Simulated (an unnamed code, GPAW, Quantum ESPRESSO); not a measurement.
# Effective band structure of SrMgAl4Si4 (Mg on 50 % of the Sr sites, one arrangement), part 4 of 8

Aim: the bands of SrMgAl4Si4 (Mg on 50 % of the Sr sites, one arrangement) unfolded onto the small cell's zone, to see what the second element does to them.

unnamed code, Quantum ESPRESSO 7.5 and GPAW 26.7.0; DFT, PBEsol, plane-wave PAW, default files, scalar-relativistic (the session's first sound run).

So far. Step 3 (Unfolding onto the small cell): The largest force component on a free atom is 0.008 eV/Å, so the atoms are at rest for these settings too. At the Fermi level the DOS is 3.10 states/eV a cell, and on the broadened curves Si 3p holds 52 % of the total there.

The structure was built from a prototype and need not be the compound's stable phase.

### 4. The same cell in Quantum ESPRESSO

This step: DFT, PBEsol, plane waves, ultrasoft GBRV pseudopotentials, scalar-relativistic (Quantum ESPRESSO 7.5).

The main run's cell is run in Quantum ESPRESSO, with other potentials, to see which digits hang on the program.

Input file scf.in:

```
&control
  calculation = 'scf'
  prefix = 'pes'
  outdir = './tmp'
  pseudo_dir = './pp'
  tprnfor = .true.
  tstress = .true.
/
&system
  ibrav = 0
  nat = 20
  ntyp = 4
  ecutwfc = 40.0
  ecutrho = 200.0
  occupations = 'smearing'
  nbnd = 70
  smearing = 'fd'
  degauss = 0.00367
/
&electrons
  conv_thr = 1.2e-07
  mixing_beta = 0.5
  electron_maxstep = 120
/
ATOMIC_SPECIES
Mg 24.3050 mg_pbesol_v1.4.uspp.F.UPF
Sr 87.6200 sr_pbesol_v1.uspp.F.UPF
Si 28.0850 si_pbesol_v1.uspp.F.UPF
Al 26.9815 al_pbesol_v1.uspp.F.UPF
CELL_PARAMETERS angstrom
 -4.123504769 0.000000000 6.964370229
 -4.123504769 0.000000000 -6.964370229
 4.123504769 -7.142119765 0.000000000
ATOMIC_POSITIONS crystal
Mg 0.500000000 0.500000000 0.500000000
Sr 0.500000000 0.500000000 -0.000000000
Sr 0.000000000 -0.000000000 0.500000000
Mg 0.000000000 -0.000000000 -0.000000000
Si 0.459798406 0.198486437 0.170915739
Si 0.467270893 0.210971174 0.660731597
Si 0.967270893 0.710971174 0.160731597
Si 0.959798406 0.698486437 0.670915739
Si 0.532729107 0.789028826 0.339268403
Si 0.540201594 0.801513563 0.829084261
Si 0.040201594 0.301513563 0.329084261
Si 0.032729107 0.289028826 0.839268403
Al 0.649482721 0.014908513 0.167696247
Al 0.646100362 0.022025535 0.665936671
Al 0.146100362 0.522025535 0.165936671
Al 0.149482721 0.514908513 0.667696247
Al 0.353899638 0.977974465 0.334063329
Al 0.350517279 0.985091487 0.832303753
Al 0.850517279 0.485091487 0.332303753
Al 0.853899638 0.477974465 0.834063329
K_POINTS automatic
6 6 4 0 0 0
```

Command:

```bash
$ OMP_NUM_THREADS=1 mpirun -n 8 pw.x -nk 8 -in scf.in > scf.out
```

The program printed:

```text
Program PWSCF v.7.5 starts

     This program is part of the open-source Quantum ESPRESSO suite
     for quantum simulation of materials; please cite
         "P. Giannozzi et al., J. Phys.:Condens. Matter 21 395502 (2009);
         "P. Giannozzi et al., J. Phys.:Condens. Matter 29 465901 (2017);
         "P. Giannozzi et al., J. Chem. Phys. 152 154105 (2020);
          URL
     in publications or presentations arising from this work. More details at

     Parallel version (MPI & OpenMP), running on       8 processor cores
     Number of MPI processes:                 8
     Threads/MPI process:                     1

     MPI processes distributed on     1 nodes
     69763 MiB available memory on the printing compute node when the environment starts

     Current dimensions of program PWSCF are:
     Max number of different atomic species (ntypx) = 10
     Max number of k-points (npk) =  40000
     Max angular momentum in pseudopotentials (lmaxx) =  4
     Found identity + (  0.5000  0.5000  0.5000) symmetry
     This is a supercell, fractional translations are disabled
     Message from routine setup:
     using ibrav=0 with symmetry is DISCOURAGED, use correct ibrav instead

     K-points division:     npool     =       8
     Subspace diagonalization in iterative solution of the eigenvalue problem:
     a serial algorithm will be used

     G-vector sticks info
     --------------------
     sticks:   dense  smooth     PW     G-vecs:    dense   smooth      PW
     Sum        3277    2603    785               132145    94637   15565

     Using Slab Decomposition

     bravais-lattice index     =            0
     lattice parameter (alat)  =      15.2946  a.u.
     unit-cell volume          =    2768.2294 (a.u.)^3
     number of atoms/cell      =           20
     number of atomic types    =            4
     number of electrons       =        96.00
     number of Kohn-Sham states=           70
     kinetic-energy cutoff     =      40.0000  Ry
     charge density cutoff     =     200.0000  Ry
     scf convergence threshold =      1.2E-07
     mixing beta               =       0.5000
     number of iterations used =            8  plain     mixing
     Exchange-correlation= SLA  PW   PSX  PSC
                           (   1   4  10   8   0   0   0)

     celldm(1)=  15.294615  celldm(2)=   0.000000  celldm(3)=   0.000000
     celldm(4)=   0.000000  celldm(5)=   0.000000  celldm(6)=   0.000000

     crystal axes: (cart. coord. in units of alat)
               a(1) = (  -0.509480   0.000000   0.860483 )
               a(2) = (  -0.509480   0.000000  -0.860483 )
               a(3) = (   0.509480  -0.882445   0.000000 )

     reciprocal axes: (cart. coord. in units 2 pi/alat)
               b(1) = ( -0.981394 -0.566608  0.581069 )
               b(2) = ( -0.981394 -0.566608 -0.581069 )
               b(3) = ( -0.000000 -1.133216  0.000000 )

     PseudoPot. # 1 for Mg read from file:
     ./pp/mg_pbesol_v1.4.uspp.F.UPF
     Pseudo is Ultrasoft, Zval = 10.0
     Generated by new atomic code, or converted to UPF format
     Using radial grid of  821 points,  7 beta functions with:
                l(1) =   0
                l(2) =   0
                l(3) =   0
                l(4) =   1
                l(5) =   1
                l(6) =   2
                l(7) =   2
     Q(r) pseudized with  8 coefficients,  rinner =    1.200   1.200   1.200
                                                       1.200   1.200

     PseudoPot. # 2 for Sr read from file:
     ./pp/sr_pbesol_v1.uspp.F.UPF
     Pseudo is Ultrasoft + core correction, Zval = 10.0
     Generated by new atomic code, or converted to UPF format
     Using radial grid of  883 points,  6 beta functions with:
                l(1) =   0
                l(2) =   0
                l(3) =   1
                l(4) =   1
                l(5) =   2
                l(6) =   2
     Q(r) pseudized with  6 coefficients,  rinner =    1.400   1.400   1.400
                                                       1.400   1.400

     PseudoPot. # 3 for Si read from file:
     ./pp/si_pbesol_v1.uspp.F.UPF
     Pseudo is Ultrasoft + core correction, Zval =  4.0
     Generated by new atomic code, or converted to UPF format
     Using radial grid of  899 points,  6 beta functions with:
                l(1) =   0
                l(2) =   0
                l(3) =   1
                l(4) =   1
                l(5) =   2
                l(6) =   2
     Q(r) pseudized with  8 coefficients,  rinner =    0.900   0.900   0.900
                                                       0.900   0.900

     PseudoPot. # 4 for Al read from file:
     ./pp/al_pbesol_v1.uspp.F.UPF
     Pseudo is Ultrasoft + core correction, Zval =  3.0
     Generated by new atomic code, or converted to UPF format
     Using radial grid of  893 points,  3 beta functions with:
                l(1) =   0
                l(2) =   1
                l(3) =   2
     Q(r) pseudized with  8 coefficients,  rinner =    0.900   0.900   0.900
                                                       0.900   0.900

     atomic species   valence    mass     pseudopotential
     Mg               10.00    24.30500     Mg( 1.00)
     Sr               10.00    87.62000     Sr( 1.00)
     Si                4.00    28.08500     Si( 1.00)
     Al                3.00    26.98150     Al( 1.00)

      2 Sym. Ops., with inversion, found

   Cartesian axes

     site n.     atom                  positions (alat units)
         1        Mg     tau(   1) = (  -0.2547398  -0.4412223   0.0000000  )
         2        Sr     tau(   2) = (  -0.5094796   0.0000000   0.0000000  )
         3        Sr     tau(   3) = (   0.2547398  -0.4412223   0.0000000  )
         4        Mg     tau(   4) = (   0.0000000   0.0000000   0.0000000  )
         5        Si     tau(   5) = (  -0.2483046  -0.1508237   0.2248544  )
         6        Si     tau(   6) = (  -0.0089212  -0.5830590   0.2205415  )
         7        Si     tau(   7) = (  -0.7731406  -0.1418367   0.2205415  )
         8        Si     tau(   8) = (  -0.5030444  -0.5920460   0.2248544  )
         9        Si     tau(   9) = (  -0.5005584  -0.2993856  -0.2205415  )
        10        Si     tau(  10) = (  -0.2611750  -0.7316209  -0.2248544  )
        11        Si     tau(  11) = (  -0.0064352  -0.2903986  -0.2248544  )
        12        Si     tau(  12) = (   0.2636610  -0.7406078  -0.2205415  )
        13        Al     tau(  13) = (  -0.2530560  -0.1479826   0.5460401  )
        14        Al     tau(  14) = (  -0.0011154  -0.5876522   0.5370056  )
        15        Al     tau(  15) = (  -0.2558552  -0.1464299  -0.3234771  )
        16        Al     tau(  16) = (   0.0016838  -0.5892049  -0.3144426  )
        17        Al     tau(  17) = (  -0.5083642  -0.2947924  -0.5370056  )
        18        Al     tau(  18) = (  -0.2564236  -0.7344619  -0.5460401  )
        19        Al     tau(  19) = (  -0.5111634  -0.2932396   0.3144426  )
        20        Al     tau(  20) = (  -0.2536244  -0.7360147   0.3234771  )

     number of k points=   124  Fermi-Dirac smearing, width (Ry)=  0.0037

     Number of k-points >= 100: set verbosity='high' to print them.

     Dense  grid:   132145 G-vectors     FFT dimensions: (  72,  72,  72)

     Smooth grid:    94637 G-vectors     FFT dimensions: (  64,  64,  64)

     Initial potential from superposition of free atoms

     starting charge      95.3140, renormalised to      96.0000

     negative rho (up, down):  1.314E-01 0.000E+00
     Starting wfcs are  100 randomized atomic wfcs

     Self-consistent Calculation

     iteration #  1     ecut=    40.00 Ry     beta= 0.50
     Davidson diagonalization with overlap
     ethr =  1.00E-02,  avg # of iterations =  4.1

     Threshold (ethr) on eigenvalues was too large:
     Diagonalizing with lowered threshold

     Davidson diagonalization with overlap
     ethr =  7.83E-04,  avg # of iterations =  1.3

     negative rho (up, down):  1.319E-01 0.000E+00

     total energy              =    -520.23121140 Ry
     estimated scf accuracy    <       0.74822311 Ry

     iteration #  2     ecut=    40.00 Ry     beta= 0.50
     Davidson diagonalization with overlap
     ethr =  7.79E-04,  avg # of iterations =  2.3

     negative rho (up, down):  1.336E-01 0.000E+00

     total energy              =    -520.33857386 Ry
     estimated scf accuracy    <       0.04422043 Ry

     iteration #  3     ecut=    40.00 Ry     beta= 0.50
     Davidson diagonalization with overlap
     ethr =  4.61E-05,  avg # of iterations =  8.8

     negative rho (up, down):  1.346E-01 0.000E+00

     total energy              =    -520.33959056 Ry
     estimated scf accuracy    <       0.01093726 Ry

     iteration #  4     ecut=    40.00 Ry     beta= 0.50
     Davidson diagonalization with overlap
     ethr =  1.14E-05,  avg # of iterations =  3.7

     negative rho (up, down):  1.352E-01 0.000E+00

     total energy              =    -520.34048952 Ry
     estimated scf accuracy    <       0.00707861 Ry

     iteration #  5     ecut=    40.00 Ry     beta= 0.50
     Davidson diagonalization with overlap
     ethr =  7.37E-06,  avg # of iterations =  2.0

     negative rho (up, down):  1.352E-01 0.000E+00

     total energy              =    -520.34155818 Ry
     estimated scf accuracy    <       0.00015950 Ry

     iteration #  6     ecut=    40.00 Ry     beta= 0.50
     Davidson diagonalization with overlap
     ethr =  1.66E-07,  avg # of iterations =  4.3

     negative rho (up, down):  1.351E-01 0.000E+00

     total energy              =    -520.34161563 Ry
     estimated scf accuracy    <       0.00003041 Ry

     iteration #  7     ecut=    40.00 Ry     beta= 0.50
     Davidson diagonalization with overlap
     ethr =  3.17E-08,  avg # of iterations =  2.2

     negative rho (up, down):  1.351E-01 0.000E+00

     total energy              =    -520.34162048 Ry
     estimated scf accuracy    <       0.00000162 Ry

     iteration #  8     ecut=    40.00 Ry     beta= 0.50
     Davidson diagonalization with overlap
     ethr =  1.68E-09,  avg # of iterations =  3.1

     negative rho (up, down):  1.350E-01 0.000E+00

     total energy              =    -520.34162091 Ry
     estimated scf accuracy    <       0.00000043 Ry

     iteration #  9     ecut=    40.00 Ry     beta= 0.50
     Davidson diagonalization with overlap
     ethr =  4.46E-10,  avg # of iterations =  2.0

     negative rho (up, down):  1.350E-01 0.000E+00

     End of self-consistent calculation

     Number of k-points >= 100: set verbosity='high' to print the bands.

     the Fermi energy is     6.8244 ev

!    total energy              =    -520.34162097 Ry
     estimated scf accuracy    <       0.00000005 Ry
     smearing contrib. (-TS)   =      -0.00196730 Ry
     internal energy E=F+TS    =    -520.33965367 Ry

     The total energy is F=E-TS. E is the sum of the following terms:
     one-electron contribution =    -246.25211615 Ry
     hartree contribution      =     150.43870843 Ry
     xc contribution           =    -137.63006363 Ry
     ewald contribution        =    -286.89618232 Ry

     convergence has been achieved in   9 iterations

     negative rho (up, down):  1.350E-01 0.000E+00

     Forces acting on atoms (cartesian axes, Ry/au):

     atom    1 type  1   force =    -0.00000000   -0.00000000    0.00000000
     atom    2 type  2   force =    -0.00000000   -0.00000000    0.00000000
     atom    3 type  2   force =    -0.00000000   -0.00000000    0.00000000
     atom    4 type  1   force =    -0.00000000   -0.00000000    0.00000000
     atom    5 type  3   force =    -0.00024262    0.00013102    0.00044180
     atom    6 type  3   force =    -0.00037039    0.00005159    0.00048196
     atom    7 type  3   force =    -0.00037038    0.00005153    0.00048193
     atom    8 type  3   force =    -0.00024264    0.00013115    0.00044184
     atom    9 type  3   force =     0.00037039   -0.00005159   -0.00048196
     atom   10 type  3   force =     0.00024262   -0.00013102   -0.00044180
     atom   11 type  3   force =     0.00024264   -0.00013115   -0.00044184
     atom   12 type  3   force =     0.00037038   -0.00005153   -0.00048193
     atom   13 type  4   force =    -0.00022498    0.00002307    0.00043084
     atom   14 type  4   force =    -0.00037376    0.00005829    0.00017688
     atom   15 type  4   force =    -0.00037378    0.00005828    0.00017683
     atom   16 type  4   force =    -0.00022497    0.00002310    0.00043085
     atom   17 type  4   force =     0.00037376   -0.00005829   -0.00017688
     atom   18 type  4   force =     0.00022498   -0.00002307   -0.00043084
     atom   19 type  4   force =     0.00022497   -0.00002310   -0.00043085
     atom   20 type  4   force =     0.00037378   -0.00005828   -0.00017683

     Total force =     0.002054     Total SCF correction =     0.000192

     Computing stress (Cartesian axis) and pressure

     negative rho (up, down):  1.350E-01 0.000E+00
          total   stress  (Ry/bohr**3)                   (kbar)     P=        2.48
  -0.00003429   0.00003076  -0.00001971           -5.04        4.53       -2.90
   0.00003076   0.00000560   0.00001143            4.53        0.82        1.68
  -0.00001971   0.00001143   0.00007936           -2.90        1.68       11.67

     XML data file, charge density, pseudopotentials, collected wavefunctions

     Called by init_run:

     Called by electrons:

     Called by c_bands:

     Called by *egterg:

     Called by h_psi:
                                        0.00s GPU  (     735 calls)

     General routines

     Parallel routines

=------------------------------------------------------------------------------=
   JOB DONE.
=------------------------------------------------------------------------------=
```

Numbers from this step:

```
free energy  : -7079.6084 eV
Fermi energy : 6.824 eV
pressure     : 0.248 GPa
```

The run ends at a pressure of 0.25 GPa, with forces up to 0.016 eV/Å.

[end of part 4 of 8]

[Logs are printed without paths, hosts, clocks, repeated set-up lines and the standing remarks that a program may print on its own settings, such as how far it seeks lower states.]

[Hosts, paths, dates, database ids (printed as entryN), source tags and the programs' standing remarks are cut or masked in the printed files.]

[Maps of the electrostatic potential energy from the unnamed code leave out the sawtooth potential of an applied field or a dipole correction, so their vacuum need not be flat; work functions include it.]
